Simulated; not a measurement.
# Simulated STM of Cr monolayer on Rh(100), started antiferromagnetic, part 3 of 3

What would an STM show on Cr monolayer on Rh(100), started antiferromagnetic at several biases?

Plane-wave DFT, PBE, built-in PAW (the session's first sound run).

So far, work function, upper face (eV): step 2 (relaxation) 4.46.

### Step 3. Images and spectra (continued)

Level of this step: plane-wave DFT, PBE, built-in PAW; Tersoff-Hamann images.

The local density of states 4 A over the top atom by energy, zero at the Fermi level; values in e/(Å³ eV):

| energy (eV) | mean over the cell | over the first top atom | over the second top atom | over Cr (atom 9) | over Rh (atom 7) |
| --- | --- | --- | --- | --- | --- |
| -1.90 | 5.0e-6 | 4.8e-6 | 4.8e-6 | 4.8e-6 | 5.1e-6 |
| -1.70 | 8.8e-6 | 8.5e-6 | 8.5e-6 | 8.5e-6 | 9.0e-6 |
| -1.50 | 1.1e-5 | 1.0e-5 | 1.0e-5 | 1.0e-5 | 1.2e-5 |
| -1.30 | 9.6e-6 | 9.6e-6 | 9.6e-6 | 9.6e-6 | 9.5e-6 |
| -1.10 | 2.3e-5 | 2.1e-5 | 2.1e-5 | 2.1e-5 | 2.5e-5 |
| -0.90 | 4.5e-5 | 4.3e-5 | 4.3e-5 | 4.3e-5 | 4.7e-5 |
| -0.70 | 1.0e-4 | 1.0e-4 | 1.0e-4 | 1.0e-4 | 1.0e-4 |
| -0.50 | 1.9e-4 | 2.0e-4 | 2.0e-4 | 2.0e-4 | 1.9e-4 |
| -0.30 | 1.4e-4 | 1.4e-4 | 1.4e-4 | 1.4e-4 | 1.5e-4 |
| -0.10 | 7.0e-5 | 6.7e-5 | 6.7e-5 | 6.7e-5 | 7.2e-5 |
| -0.05 | 5.8e-5 | 5.5e-5 | 5.5e-5 | 5.5e-5 | 6.0e-5 |
| 0.05 | 9.2e-5 | 9.1e-5 | 9.1e-5 | 9.1e-5 | 9.2e-5 |
| 0.10 | 8.2e-5 | 8.2e-5 | 8.2e-5 | 8.2e-5 | 8.2e-5 |
| 0.30 | 9.5e-5 | 9.6e-5 | 9.6e-5 | 9.6e-5 | 9.4e-5 |
| 0.50 | 1.4e-4 | 1.4e-4 | 1.4e-4 | 1.4e-4 | 1.3e-4 |
| 0.70 | 2.2e-4 | 2.2e-4 | 2.2e-4 | 2.2e-4 | 2.1e-4 |
| 0.90 | 1.8e-4 | 1.9e-4 | 1.9e-4 | 1.9e-4 | 1.7e-4 |
| 1.10 | 1.2e-4 | 1.3e-4 | 1.3e-4 | 1.3e-4 | 1.2e-4 |
| 1.30 | 1.9e-4 | 1.9e-4 | 1.9e-4 | 1.9e-4 | 1.9e-4 |
| 1.50 | 9.5e-5 | 9.5e-5 | 9.5e-5 | 9.5e-5 | 9.4e-5 |
| 1.70 | 1.3e-5 | 1.4e-5 | 1.4e-5 | 1.4e-5 | 1.3e-5 |
| 1.90 | 3.9e-5 | 3.9e-5 | 3.9e-5 | 3.9e-5 | 3.9e-5 |

Table of spin polarisation of the vacuum states at 4 A by energy, zero at the Fermi level:

| energy (eV) | mean over the cell | over the first top atom | over the second top atom | over Cr (atom 9) | over Rh (atom 7) |
| --- | --- | --- | --- | --- | --- |
| -1.90 | -1.8e-5 | -0.0795 | 0.0787 | -0.0795 | -5.0e-4 |
| -1.70 | -7.2e-7 | 0.0584 | -0.0583 | 0.0584 | -6.0e-5 |
| -1.50 | -2.0e-5 | -0.123 | 0.122 | -0.123 | -6.0e-4 |
| -1.30 | 5.4e-6 | 0.0835 | -0.0832 | 0.0835 | 2.6e-5 |
| -1.10 | -3.6e-5 | -0.289 | 0.287 | -0.289 | -0.00109 |
| -0.90 | 1.0e-6 | -0.0181 | 0.0178 | -0.0181 | -3.0e-4 |
| -0.70 | 6.2e-6 | 0.0539 | -0.0537 | 0.0539 | -8.9e-5 |
| -0.50 | 2.4e-5 | 0.189 | -0.188 | 0.189 | 3.9e-4 |
| -0.30 | 7.8e-6 | 0.106 | -0.105 | 0.106 | 8.8e-5 |
| -0.10 | 1.5e-5 | 0.134 | -0.134 | 0.134 | 1.8e-4 |
| -0.05 | 3.2e-5 | 0.258 | -0.256 | 0.258 | 5.8e-4 |
| 0.05 | 1.7e-5 | 0.142 | -0.141 | 0.142 | 2.3e-4 |
| 0.10 | 1.4e-5 | 0.129 | -0.128 | 0.129 | 1.9e-4 |
| 0.30 | 6.2e-5 | 0.371 | -0.369 | 0.371 | 0.00103 |
| 0.50 | 9.9e-5 | 0.540 | -0.537 | 0.540 | 0.00172 |
| 0.70 | 6.1e-5 | 0.346 | -0.344 | 0.346 | 0.00101 |
| 0.90 | 9.6e-5 | 0.534 | -0.531 | 0.534 | 0.00182 |
| 1.10 | 4.5e-5 | 0.194 | -0.193 | 0.194 | 5.0e-4 |
| 1.30 | 2.6e-5 | 0.0674 | -0.0673 | 0.0674 | 1.5e-5 |
| 1.50 | 5.6e-5 | 0.216 | -0.214 | 0.216 | 5.1e-4 |
| 1.70 | 1.4e-4 | 0.723 | -0.719 | 0.723 | 0.00236 |
| 1.90 | 3.7e-5 | 0.121 | -0.121 | 0.121 | 2.0e-4 |

States from -0.1 to 0 eV. The planar mean of the window's density by height over the top atom:

| height over the top atom (Å) | planar mean of the window's density (e/Å³) |
| --- | --- |
| 1.50 | 0.00135 |
| 1.75 | 8.2e-4 |
| 2.00 | 4.8e-4 |
| 2.25 | 2.8e-4 |
| 2.50 | 1.6e-4 |
| 2.75 | 9.5e-5 |
| 3.00 | 5.5e-5 |
| 3.25 | 3.1e-5 |
| 3.50 | 1.8e-5 |
| 3.75 | 1.0e-5 |
| 4.00 | 5.8e-6 |
| 4.25 | 3.3e-6 |
| 4.50 | 1.8e-6 |
| 4.75 | 1.0e-6 |
| 5.00 | 5.7e-7 |
| 5.25 | 3.2e-7 |
| 5.50 | 1.8e-7 |
| 5.75 | 9.8e-8 |
| 6.00 | 5.5e-8 |
| 6.25 | 3.0e-8 |
| 6.50 | 1.7e-8 |
| 6.75 | 9.4e-9 |

Projected DOS per atom over height of the atomic layer and energy from the Fermi level. Layers: Rh2 Rh2 Rh2 Rh2 Cr2 from below.

Ten even steps from '0' (0.14 states/eV) to '9' (4.37 states/eV), each cell a mean:
```
00000
00000
00001
00003
00019
00003
00001
11112
34322
33322
53234
53336
32224
52323
42231
32320
44542
22331
22230
22130
24251
14330
```
Columns: height of the atomic layer (Å) from 8.5 to 16.1 (not evenly spaced); rows upwards: energy from the Fermi level (eV) from -4.97 to 3.92.

Site moment by atom:

| atom | site moment (μB) |
| --- | --- |
| Rh1 | -0.05 |
| Rh2 | 0.05 |
| Rh3 | 0.00 |
| Rh4 | 0.00 |
| Rh5 | 0.07 |
| Rh6 | -0.07 |
| Rh7 | 0.00 |
| Rh8 | 0.00 |
| Cr9 | 2.81 |
| Cr10 | -2.81 |

Spin density in the ca plane at fractional y = 0.000, with atoms of Rh and Cr within 0.2 Å of it.

Values in e/Å³, 6 rows by 16 columns, each cell a mean:
```
0.0 0.0 0.0 0.0 0.0 0.0 0.0 0.0 0.7 1.0 0.0 0.0 0.0 0.0 0.0 0.0
0.0 0.0 0.0 0.0 0.0 0.0 0.0 0.0 0.1 0.1 0.0 0.0 0.0 0.0 0.0 0.0
0.0 0.0 0.0 0.0 0.0 0.0 0.0 0.0 0.0 0.0 0.0 0.0 0.0 0.0 0.0 0.0
0.0 0.0 0.0 0.0 0.0 0.0 0.0 0.0 0.0 0.0 0.0 0.0 0.0 0.0 0.0 0.0
0.0 0.0 0.0 0.0 0.0 0.0 0.0 0.0 0.1 0.2 0.0 0.0 0.0 0.0 0.0 0.0
0.0 0.0 0.0 0.0 0.0 0.0 0.0 0.0 1.1 1.6 0.1 0.0 0.0 0.0 0.0 0.0
```
Columns run along c (16.0 Å, from fractional 0.29 to 0.94 of the cell), rows up along a (3.8 Å). Atoms in or near the plane, at fractional coordinates: Rh at (0.35, 0.00), Rh at (0.42, 0.50), Rh at (0.50, 0.00), Rh at (0.58, 0.50), Cr at (0.65, 0.00).

Band density in the ca plane at fractional y = 0.000, with atoms of Rh and Cr within 0.2 Å of it.

Ten steps, logarithmic in the rise over the least value, from '0' (0.00 Å⁻³) to '9' (0.13 Å⁻³), each cell a mean:
```
24689852000146875311113799631000000000000000
13577641121125764211212555532100000000000000
12344322454213432134432223332100000000000000
01122124677421111356653112221100000000000000
01111125787521001467764111221100000000000000
01111125787521011367764111221100000000000000
11233223576312221245643112321100000000000000
12456531233224653123322344432100000000000000
23688751011136875211113687631100000000000000
24689852000146875311112799621000000000000000
```
Columns run along c (16.0 Å, from fractional 0.29 to 0.94 of the cell), rows up along a (3.8 Å). Atoms in or near the plane, at fractional coordinates: Rh at (0.35, 0.00), Rh at (0.42, 0.50), Rh at (0.50, 0.00), Rh at (0.58, 0.50), Cr at (0.65, 0.00).

Band density in the ca plane at fractional y = 0.000, with atoms of Rh and Cr within 0.2 Å of it.

Ten steps, logarithmic in the rise over the least value, from '0' (0.00 Å⁻³) to '9' (0.78 Å⁻³), each cell a mean:
```
35789863000246876311114798743110000000000000
23577641122135764212222466532110000000000000
12344322454223432235542223332110000000000000
11121125686521111357864212222100000000000000
01110137888731002478875212222100000000000000
01111136787631011468874212222100000000000000
11233223576322221247753222322100000000000000
13456531343224553123432344432110000000000000
24688852111146875211113677642110000000000000
35799973000257876310014899753110000000000000
```
Columns run along c (16.0 Å, from fractional 0.29 to 0.94 of the cell), rows up along a (3.8 Å). Atoms in or near the plane, at fractional coordinates: Rh at (0.35, 0.00), Rh at (0.42, 0.50), Rh at (0.50, 0.00), Rh at (0.58, 0.50), Cr at (0.65, 0.00).

By hand: a state at energy E under a flat barrier decays with κ = 0.512 √(barrier in eV) Å⁻¹. For the window at +0.1 V the mean barrier is 4.50 − (+0.05) = 4.45 eV, so κ = 1.08 Å⁻¹ for states at the zone centre; the fit gives 1.07 Å⁻¹. The two agree.

Over the biases and setpoints the corrugation runs from 0.0025 to 0.086 Å.

### Step 4. Varying the input

A run with a changed input: it repeats the earlier run that gave the images with kpoints.mp_grid.grid from [16, 16, 1] to [4, 4, 1]; its output block differs too.

input.yaml reads:

```yaml
crystal:
  lattice:
    - [3.8, 0.0, 0.0]
    - [0.0, 3.8, 0.0]
    - [0.0, 0.0, 24.575915493]
  atoms:
    - { symbol: Rh, position: [0.0, 0.0, 0.3458670747] }
    - { symbol: Rh, position: [0.5, 0.5, 0.3458670747] }
    - { symbol: Rh, position: [0.0, 0.5, 0.4231785385] }
    - { symbol: Rh, position: [0.5, 0.0, 0.4231785385] }
    - { symbol: Rh, position: [0.0, 0.0, 0.5007754925] }
    - { symbol: Rh, position: [0.5, 0.5, 0.5007754933] }
    - { symbol: Rh, position: [0.0, 0.5, 0.581512366] }
    - { symbol: Rh, position: [0.5, 0.0, 0.581512366] }
    - { symbol: Cr, position: [0.0, 0.0, 0.6543285288], spin: 3.0 }
    - { symbol: Cr, position: [0.5, 0.5, 0.6543285429], spin: -3.0 }
magnetization:
  spin_polarized: true
kpoints:
  mp_grid: { grid: [4, 4, 1] }
hamiltonian:
  xc: pbe
scf:
  occupations: { method: fermi_dirac, width: 0.05 }
  convergence: { dr2_threshold: 1.0e-09 }
  n_extra_bands: 22
efield:
  axis: 3
  dipole_correction: true
  ramp_position: 0.97
  ramp_width: 0.06
output:
  band_densities: [{ e_range: [-0.5, 0] }, { e_range: [0, 0.5] }]
  write_potential: true
  write_density: true
  volumetric_format: npy
```

Command:

```sh
> dft run input.yaml --threads 4 --pin off --max-ram 6144MiB --backend cpu --events-out ev --progress --plain --runs-dir out
```

Numbers of over 12 decimals in the logs are rounded to 6 here.

Log:

```text
[...]
Crystal: 10 atoms, lattice volume = 354.876 Å³
Basis set: ecut = 420 eV, 6923 PW (Γ)
Bands: 104, of which v1, the nominal top of the filled ones, is band 82 counted from 1 (81 counted from 0)
Symmetry: 8 space group operations
k-points: 6 of 16
[...]
Starting moments: Σ|m| = 6 μB on 2 of 10 sites
[...]
SCF iter   1: F=—  HF=-57980.028403 eV  |F-HF|=—  |Δ(HF+E_count)|=         —  Δρ=4.01e-2 (↑4.01e-2 ↓4.01e-2)  dr2=3.08e1  dr2_m=5.74e-1  M=0.001 μB ∫|m|=4.576 μB  β_m=0.30  ethr=3.10e-3  p=-0.000 e·Å  D=-1.11e-6 V/Å  ΔV_dip=0.00 eV  dr2_dipole=4.09e-1  V_vac-E_F(+/−)=5.81/5.81 eV  ⟨swp⟩=7.6  Hψ=5265  notcnv=0  defer=12
[...]
SCF iter  16: F=-57974.058231 eV  HF=-57974.058231 eV  |F-HF|=5.09e-11  |Δ(HF+E_count)|=  6.18e-10  Δρ=1.43e-7 (↑1.37e-7 ↓1.43e-7)  dr2=2.75e-10  dr2_m=4.22e-11  M=-0.000 μB ∫|m|=6.768 μB  ethr=1.00e-12  p=0.053 e·Å  D=2.69e-2 V/Å  ΔV_dip=-0.66 eV  dr2_dipole=4.95e-11  V_vac-E_F(+/−)=4.48/5.14 eV  ⟨swp⟩=10.9  Hψ=4545  notcnv=0
SCF 1 converged in 16 iterations: F = -57974.058231 eV  dr2 = 2.75e-10
[...]
SCF converged after 16 iterations
Magnetization: -0.0000 μB (82.0000 up, 82.0000 down)
Absolute magnetization: 6.7623 μB (∫|ρ↑−ρ↓|, with the PAW one-centre terms)
[...]
Per-site moments (μB) at R_I (Å): [(-0.016979, 1.108390), (0.016972, 1.108390), (-3.57223603820582e-7, 1.108390), (-3.572236037204038e-7, 1.108390), (0.075808, 1.108390), (-0.075805, 1.108390), (3.294144144450586e-7, 1.076648), (3.2941441460892305e-7, 1.076648), (2.815119, 1.076648), (-2.815117, 1.076648)]
Free energy (F): -57974.058231 eV
[...]
Internal energy: -57973.956231 eV  (E = F + TS)
E sigma→0 (E₀):  -57974.007231 eV
Entropy (-TS):   -0.102000 eV (-10.200 meV/atom)
Fermi energy:    5.297408 eV
Dipole field:    D = 0.026928 V/Å  (p = 0.052810 e·Å, saw-weighted, corrected)
Work function:   Φ+ = 4.4793 eV   Φ− = 5.1410 eV
[...]
--- Band table (eV; the first three rows and the last of 12) ---
  k-point 0 ↑: bands = [... 78 lower, 5.5217, 5.5599, 5.5599, 5.7024, 5.8503, 5.9110, 5.9110, 6.2133, ... 18 higher]
  k-point 1 ↑: bands = [... 78 lower, 4.9144, 5.1379, 5.2151, 5.3396, 5.3966, 5.4205, 5.4660, 5.5362, ... 18 higher]
  k-point 2 ↑: bands = [... 78 lower, 4.3563, 4.4071, 4.5520, 4.6245, 4.7106, 5.0332, 5.2305, 5.4266, ... 18 higher]
  k-point 5 ↓: bands = [... 78 lower, 4.8728, 4.8728, 5.2692, 5.4517, 5.6555, 5.6555, 5.8562, 5.9431, ... 18 higher]
--- Band densities, each state counted as filled ---
  window                                       electrons  max residual (eV)  cut levels
  e_range: [-0.5, 0]                 3.625000 + 3.625000             2.2e-6           0
  e_range: [0, 0.5]                  4.000000 + 4.000000             3.9e-4           0
```

Wall time 7.5 s (4 threads of AMD EPYC 9R45, shared host); peak memory 1.3 GiB; 28 s of CPU time.

| quantity | this run | earlier run | difference |
| --- | --- | --- | --- |
| work function, upper face (eV) | 4.479 | 4.496 | -0.017 |
| work function, lower face (eV) | 5.141 | 5.009 | 0.13 |
| dipole along the normal (e·Å) | 0.05281 | 0.04092 | 0.012 |
| decay constant at -0.5 V (Å⁻¹) | 1.137 | 1.126 | 0.011 |
| corrugation at -0.5 V, setpoint from 3 Å (Å) | 0.01531 | 0.01637 | -0.0011 |
| corrugation at -0.5 V, setpoint from 3 Å, polarised tip (Å) | 0.09673 | 0.09213 | 0.0046 |
| decay constant at +0.5 V (Å⁻¹) | 1.144 | 1.087 | 0.057 |
| corrugation at +0.5 V, setpoint from 3 Å (Å) | 0.02918 | 0.02081 | 0.0084 |

What moves beyond 0.01 in its unit (for the dipole 0.5 % and 5e-5 e·Å, for corrugations under 0.1 Å a tenth of their size): dipole along the normal (+0.0119 e·Å), work function, lower face (+0.132 eV), decay constant at +0.5 V (+0.0567 Å⁻¹), corrugation at +0.5 V, setpoint from 3 Å (+0.00837 Å) and work function, upper face (-0.0165 eV), among others.

The change shows in the results, which are not taken further.

### Step 5. The same run with other settings

An input spoilt on purpose, to show how the run answers: it repeats the earlier run that gave the images with efield.axis from 3 to 0, and scf.max_iter set to 75; its output block differs too.

input.yaml, as its differences from that of step 4:

```diff
@@ -19,3 +19,3 @@
 kpoints:
-  mp_grid: { grid: [4, 4, 1] }
+  mp_grid: { grid: [16, 16, 1] }
 hamiltonian:
@@ -26,4 +26,5 @@
   n_extra_bands: 22
+  max_iter: 75
 efield:
-  axis: 3
+  axis: 0
   dipole_correction: true
```

Log:

```text
Error: invalid value for `efield.axis`: must be in [1, 3]; got 0
```

Run time: 0.02 s. Hardware: 4 threads; peak memory 0.044 GiB.

The program refused the input before any cycle.

The program's message: “Error: invalid value for `efield.axis`: must be in [1, 3]; got 0”

The fault put into the input: an axis of 0, outside the range 1 to 3.

### Step 6. Outcome

| Quantity | Value |
| --- | --- |
| work function | 4.50 eV |
| filled states, sample bias -0.1 V, setpoint the mean density at 3 Å | corrugation 0.086 Å, highest over Rh |
| filled states, sample bias -0.1 V, setpoint the mean density at 5 Å | corrugation 0.015 Å, highest over Rh |
| filled states, sample bias -0.5 V, setpoint the mean density at 3 Å | corrugation 0.016 Å, highest over Rh |
| filled states, sample bias -0.5 V, setpoint the mean density at 5 Å | corrugation 0.0066 Å, too flat to name a site |
| filled states, sample bias -1 V, setpoint the mean density at 3 Å | corrugation 0.0096 Å, too flat to name a site |
| filled states, sample bias -1 V, setpoint the mean density at 5 Å | corrugation 0.0067 Å, too flat to name a site |
| empty states, sample bias +0.1 V, setpoint the mean density at 3 Å | corrugation 0.016 Å, highest 1.3 Å off the nearest upper atom (Cr) |
| empty states, sample bias +0.1 V, setpoint the mean density at 5 Å | corrugation 0.0025 Å, too flat to name a site |
| empty states, sample bias +0.5 V, setpoint the mean density at 3 Å | corrugation 0.021 Å, highest 1.3 Å off the nearest upper atom (Cr) |
| empty states, sample bias +0.5 V, setpoint the mean density at 5 Å | corrugation 0.0027 Å, too flat to name a site |
| empty states, sample bias +1 V, setpoint the mean density at 3 Å | corrugation 0.082 Å, highest over Cr |
| empty states, sample bias +1 V, setpoint the mean density at 5 Å | corrugation 0.013 Å, highest over Cr |

**Reading.** The bright spots lie over Rh in the filled states and over a site between the upper atoms or, by bias and height, over Cr in the empty states, with corrugations from 0.0025 to 0.086 Å. Between 3 and 5 Å the density falls as exp(−2κz) with κ from 1.07 to 1.15 Å⁻¹, so the current drops by a factor of 8.5 to 10.0 per ångström. A spin-polarised tip changes the corrugation; over all biases run the largest change is from 0.021 to 0.17 Å. Atoms of opposite moment, alike to a plain tip, then look different. Windows of 0.1 eV or less hold few states of the mesh, so their images are sensitive to sampling. The Tersoff-Hamann model takes an s-wave tip and leaves out forces between tip and sample. The in-plane cell was held at the value typed in, not relaxed. The magnetic order is the one reached from the typed start; other orders were not compared. Spin-orbit coupling is left out, which matters for the bands of elements this heavy.

[Logs are printed without paths, hosts, clocks, repeated set-up lines and the standing remarks that a program may print on its own settings, such as how far it seeks lower states.]

[Hosts, paths, dates, database ids (printed as entryN), source tags and the programs' standing remarks are cut or masked in the printed files.]
